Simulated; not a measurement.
Records of electronic-structure calculations.

```
! title: Effective band structure of Zr8BrCl7 (Br on 12 % of the Cl sites, one arrangement)
! method: DFT, PBE, plane-wave PAW, default files, scalar-relativistic
! program: unnamed code
! settings of one run: cutoff 420 eV, 6×6×4 k-mesh, Fermi-Dirac occupations, smearing width 0.05 eV, photon energies (21.2, 60, 1486.7, 5414.7) eV, gaussian fwhm 0.2 eV, lorentzian fwhm at zero 0.05 eV, lorentzian slope 0.03 eV per eV, sample temperature 20 K, light unpolarised, analyser angle 45 deg from the beam (unpolarised) or the polarisation (linear), emission gaussian fwhm 0.8 eV, DOS method Gaussian, spectral half width 0.2 eV, supercell matrix ([-2, -2, 0], [-2, 0, 0], [0, 0, -1]), paw
! cost: 3 runs, 8.8 min in all on 4 threads of Intel Xeon at 2.50GHz (Skylake/Cascade Lake), shared host (the runs of this entry)
! notes: The structure was built from a prototype and need not be the compound’s stable phase. The program’s warnings: gradients without spin orbit. At 1486.7 eV the valence spectrum has its highest listed peaks within 13 eV at 1.1 eV (Zr 4d), 1.4 eV (Zr 4d), 4.8 eV (Cl 3p), 5.3 eV (Cl 3p) and 6.2 eV (Cl 3p), and the deeper Zr 4p line at 27.1 eV is higher still (without the spin–orbit splitting that a measurement shows).
! least gap of the main run, on its meshes and path: under 0.05 eV or none
! weight of the stored levels near the edges (6 eV each way at most) held by levels of under half a state: 20 %, in 11.8 levels a point
! strongest listed peak within 13 eV of the zero, at 1486.7 eV: 5.3 eV binding, mostly Cl 3p
! strongest listed peak within 13 eV of the zero, at 21.2 eV: 1.1 eV binding, mostly Zr 4d
! Zr 4d centre of the filled part: -2.75 eV (3.0 states an atom)
CELL_PARAMETERS angstrom
-3.36061 -5.82074 0.00000
-6.72122 0.00000 0.00000
0.00000 0.00000 -9.62074
ATOMIC_POSITIONS crystal
Zr 0.16667 0.66667 0.63054
Zr 0.16669 0.16666 0.63138
Zr 0.66666 0.66669 0.63138
Zr 0.66666 0.16666 0.63138
Zr 0.33396 0.33207 0.37087
Zr 0.33396 0.83396 0.37087
Zr 0.83333 0.33333 0.37143
Zr 0.83207 0.83396 0.37087
Br 0.16667 0.66667 0.16523
Cl 0.16652 0.16674 0.18539
Cl 0.66674 0.66652 0.18539
Cl 0.66674 0.16674 0.18539
Cl 0.33325 0.33349 0.81732
Cl 0.33325 0.83325 0.81732
Cl 0.83333 0.33333 0.81792
Cl 0.83349 0.83325 0.81732
```

[Logs are printed without paths, hosts, clocks, repeated set-up lines and the standing remarks that a program may print on its own settings, such as how far it seeks lower states.]

[Hosts, paths, dates, database ids (printed as entryN), source tags and the programs' standing remarks are cut or masked in the printed files.]

[Maps of the electrostatic potential energy from the program leave out the sawtooth potential of an applied field or a dipole correction, so their vacuum need not be flat; work functions include it.]
